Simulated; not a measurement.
# Calculated records

```
A hypothetical structure for CrRh2S4
1.0
     6.14345   -1.74401    0.04154
     6.14345    1.74401    0.04154
    -3.07969    0.00000    5.37807
Rh Cr S
2 1 4
Direct
  0.26547 0.26547 0.28136
  0.73453 0.73453 0.71864
  0.00000 0.00000 0.00000
  0.12902 0.12902 0.44778
  0.87098 0.87098 0.55222
  0.36974 0.36974 0.02938
  0.63026 0.63026 0.97062
# method: DFT, PBE, plane-wave PAW, files of the set soft_1, scalar-relativistic, ferromagnetic start, cell and ions relaxed at zero pressure; PAW set soft_1
# program: unnamed code
# settings: cutoff 420 eV, 8×8×5 k-mesh, Fermi-Dirac occupations, smearing width 0.05 eV, collinear spin, PAW set soft 1, starting moments 0.6 0.6 3 0 0 0 0 μB
# cost: 1 run, 2.2 min in all on 4 threads of Arm Neoverse V1, shared host (the runs of this entry)
# notes: The run is spin-polarised, with a total moment of 3.06 μB a cell (absolute 3.32).
# space group, relaxed: C2/m
# conventional cell: a = 12.287, b = 3.488, c = 6.197 Å; α = 90.0°, β = 119.4°, γ = 90.0°
# volume per atom: 16.53 Å³ (guess 17.27)
# total moment: 3.06 μB in the cell of 7 atoms
```

[Logs are printed without paths, hosts, clocks, repeated set-up lines and the standing remarks that a program may print on its own settings, such as how far it seeks lower states.]

[Hosts, paths, dates, database ids (printed as entryN), source tags and the programs' standing remarks are cut or masked in the printed files.]
